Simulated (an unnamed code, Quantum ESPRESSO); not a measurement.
# Fowler–Nordheim slope, current and fitted mass for CaO along [001] at the projected X point

## Problem

A contact injects electrons into an insulating film of rock salt CaO, $a = 4.767$ Å, along the cube axis [001]. The leakage is to be described by a Fowler–Nordheim plot, $\ln(J/F^2)$ against $1/F$, and the tunnelling mass read from such a plot is often carried into device models as a property of the oxide.

The electrons enter at the parallel wavevector (0.5, 0.5), in units of the reciprocal vectors of the smallest surface cell. This is the projection of X points, where band calculations place the conduction minimum of CaO. The Fermi level of the contact lies a chosen depth $\Phi$ below the conduction edge. The band data are computed in the local density approximation (LDA).

| quantity | symbol | value | unit | origin |
| --- | --- | --- | --- | --- |
| gap between the two band edges at this parallel wavevector (an edge that the k mesh doesn't hold is placed where k² of the lightest branch passes through zero) | $E_g$ | 3.843 | eV | computed [1] |
| energy above the conduction edge of a propagating state of the lightest conduction band | $\delta_c$ | 0.1234 | eV | computed [2] |
| its wavevector along the normal, counted from the extremum at the zone centre | $k_c$ | 0.1174 | 1/Å | computed [2] |
| barrier: conduction edge above the injecting Fermi level | $\Phi$ | 1.317 | eV | chosen condition |
| field in the film | $F$ | 2.8 | MV/cm | chosen condition |
| smallest decay constant among the other parallel wavevectors computed, at (0, 0), 1.32 eV under this conduction edge | $\kappa_{other}$ | 0.304 | 1/Å | computed [2] |
| decay constant of the branch treated, same energy | $\kappa_{this}$ | 0.336 | 1/Å | computed [2] |

[1] Computed: Quantum ESPRESSO 7.5, plane-wave DFT, LDA, GBRV ultrasoft pseudopotentials.

[2] Computed: Quantum ESPRESSO 7.5, complex band structure by pwcond; plane-wave DFT, LDA, GBRV ultrasoft pseudopotentials.

Constants: $\hbar^2/2m_0$ = 3.81 eV Å²; $e$ = 1.6022×10⁻¹⁹ C; $h$ = 6.6261×10⁻³⁴ J s.

Below the conduction edge the same calculation gives a decaying state with decay constant $\kappa$:

The computed evanescent branch under the conduction edge (computed: Quantum ESPRESSO 7.5, complex band structure by pwcond; plane-wave DFT, LDA, GBRV ultrasoft pseudopotentials):

| depth below the edge (eV) | κ (1/Å) |
| --- | --- |
| 0.1167 | 0.1120 |
| 0.3567 | 0.1920 |
| 0.5967 | 0.2430 |
| 0.8367 | 0.2820 |
| 1.077 | 0.3120 |
| 1.317 | 0.3360 |

(a) Find the conduction mass along the normal and the Fowler–Nordheim slope of a parabolic band.

(b) How thick must the film be for the triangular barrier to apply, and what current density flows at the chosen field?

(c) Replace the parabola by the tabulated branch. What slope follows, and what mass would a parabolic fit return if $\Phi$ were known?

(d) How far can the slope, the current and the fitted mass be trusted for a real film?

## Solution

### The tunnelling law

The field $F$ tilts the conduction edge, so the barrier is $\Phi - eFz$ and ends at $z = \Phi/eF$. With the depth below the edge, $\varepsilon$, as variable, the WKB exponent is

$$2\int\kappa\,dz=\frac{2}{eF}\int_0^{\Phi}\kappa(\varepsilon)\,d\varepsilon .$$

A parabolic band has $\kappa=\sqrt{2m_c\varepsilon}/\hbar$, which turns the exponent into $B/F$ with

$$B=\frac{4\sqrt{2m_c}\,\Phi^{3/2}}{3\hbar e}.$$

For the current, the exponent is expanded to first order about the Fermi level. Transmission then falls by a factor $\mathrm{e}$ for each energy $d=e\hbar F/(2\sqrt{2m_c\Phi})$ below it. Summing the supply of a free-electron metal at zero temperature gives

$$J=\frac{4\pi e m_0}{h^3}\,d^2\exp(-B/F)=AF^2\exp(-B/F),\qquad A=\frac{e^3}{8\pi h\,\Phi}\frac{m_0}{m_c}.$$

### (a) Mass and slope

The propagating state lies slightly above the edge, where the band is no longer quite parabolic. A two-band correction removes most of this:

$$\frac{m_c}{m_0}=\frac{(\hbar^2/2m_0)k_c^2}{\delta_c(1+\delta_c/E_g)}
=\frac{3.810\times0.1174^2}{0.1234\,(1+0.1234/3.843)}=0.4123 .$$

The correction is only about 3%, so even a large error in $E_g$ changes the mass little by this route.

With $m_c$ in units of $m_0$, $\sqrt{2m_c}/\hbar$ becomes $\sqrt{m_c/(\hbar^2/2m_0)}$. The slope comes out in V/Å, and 1 V/Å is 100 MV/cm:

$$B=\frac43\sqrt{\frac{0.4123}{3.810}}\times1.317^{3/2}\times100=66.29\ \text{MV/cm}.$$

### (b) Barrier width and current

The width of the triangle is

$$w=\frac{\Phi}{eF}=\frac{1.317}{2.800}\times100=47.0\ \text{Å},$$

about ten cubic lattice constants. In a thinner film the electron crosses a trapezoid directly into the far contact, and the law does not apply.

With $\Phi$ expressed in volts, one factor $e$ cancels in the prefactor:

$$A=\frac{(1.6022\times10^{-19})^2}{8\pi\times6.6261\times10^{-34}\times1.317\times0.4123}=2.839\times10^{-6}\ \text{A/V}^2 .$$

The field is $2.800\times10^{6}$ V/cm, and $\exp(-66.29/2.800)=5.225\times10^{-11}$. Hence

$$J=2.839\times10^{-6}\times(2.800\times10^6)^2\times5.225\times10^{-11}=0.00116\ \text{A/cm}^2 .$$

### (c) Slope and fitted mass from the computed branch

The area under $\kappa(\varepsilon)$ is taken by trapezoids between the tabulated points. Between the edge and the first point $\kappa$ rises as a square root, so that piece contributes two thirds of $\kappa$ times the depth. The total is $I_{ref}=0.3095$ eV/Å, and

$$B_{ref}=\frac{2I_{ref}}{e}=2\times0.3095\times100=61.90\ \text{MV/cm}.$$

Since $B$ varies as the square root of the mass, a parabolic fit with the correct $\Phi$ returns

$$m_{app}=0.4123\left(\frac{61.90}{66.29}\right)^2m_0=0.359\,m_0 .$$

This is not the mass at the band edge but an average over the barrier. The plot gives no warning of the difference: the exponent is proportional to $1/F$ for any $\kappa(\varepsilon)$, so a straight line is no evidence of a parabolic band.

The fitted mass also varies as $\Phi^{-3}$ at fixed slope. An error of 5% in the barrier changes it by about 15%, as much as the bending of the band does here.

### (d) What the comparison shows

The reference is WKB over the computed LDA branch, with the same prefactor for the current. It tests the parabolic law, not the WKB method or the model of the contact.

| quantity | by hand | reference | unit | hand value less reference |
| --- | --- | --- | --- | --- |
| Fowler-Nordheim slope; reference: WKB over the computed branch | 66.29 | 61.90 (a) | MV/cm | +4.4 (+7.1 %) |
| current density; reference: the same prefactor with the slope of the computed branch | 0.00116 | 0.00558 (a) | A/cm² | −0.00442 (−79 %) |

(a) Full calculation, as in [2].

The parabolic slope is too high because the valence states bend the branch below the parabola. The table shows the bending directly. From its first row to its last the depth grows by a factor of about 11, and $\kappa^2$ should grow equally; it grows only ninefold. At the Fermi level $\kappa$ is therefore about a tenth below the parabola, while near the edge the two nearly coincide. Averaged over the barrier, this accounts for nearly all of the miss. Deeper injection would strengthen the effect and lower the fitted mass further.

Two smaller errors can be sized. Trapezoids cut below a curve of this shape, which makes the reference slope too low by roughly half a per cent. A mismatch of energy scales between the ground-state and complex-band runs would shift the mass by about 1% per meV, but explaining the whole miss would take more than 15 meV, and the first row of the table, which follows the parabola closely, rules that out.

A two-band formula using $E_g$ would overcorrect. It lowers $\kappa^2$ at the Fermi level by about a third, whereas the computed branch lies only about a fifth below the parabola. In the full calculation the branch does close on the valence edge at this parallel wavevector, but with a markedly heavier mass there than at the conduction edge; the two-band formula assumes equal masses at both edges.

The exponent is about 24, so a slope error of 7% becomes a factor of nearly five in current. The parabola is thus serviceable for the slope and poor for the current.

For a real film, further errors affect both columns of the comparison. LDA makes the gap too small and probably the mass too light. The barrier is fixed by choice here, so the error enters through $\kappa$: a mass 10% too light would overrate the current about threefold. In the other direction, image-force lowering of the barrier and the thermal tail of the contact both raise the current. The tail is not negligible at room temperature, because $d$ is only about 0.04 eV, against a thermal energy of about 0.03 eV. The prefactor is itself uncertain by a factor of a few, since it assumes a contact that supplies electrons of the right symmetry and parallel momentum.

Nor is this branch the only path. At the Fermi level, states at parallel wavevector (0, 0) decay with $\kappa=0.304$ Å⁻¹, against 0.336 Å⁻¹ here. But the exponent depends on the whole barrier, and the full calculation shows that nearer the conduction edge these states decay faster than the X-point branch. Even if the slowest of them is taken at every depth, their exponent is larger by roughly a fifth, and along any single branch it is larger still. They therefore add only a small part of the current. The slope of about 62 MV/cm and the mass of $0.359\,m_0$ therefore describe the X-point branch within LDA, and the current is at best an order-of-magnitude figure for that branch alone.

Measured cost of this study's runs, whether or not they are used above (LDA, CaO, 4 atoms), on shared hosts:

| program | run | k-mesh | cutoff | hardware | wall time |
| --- | --- | --- | --- | --- | --- |
| unnamed code | SCF and transmission | 8×8×6 | 420 eV | 2 threads of AMD EPYC 9R14 (Zen 4) | 7.6 s |

Each time is that of one step. Some steps read the files of earlier runs, which need not all be listed here.
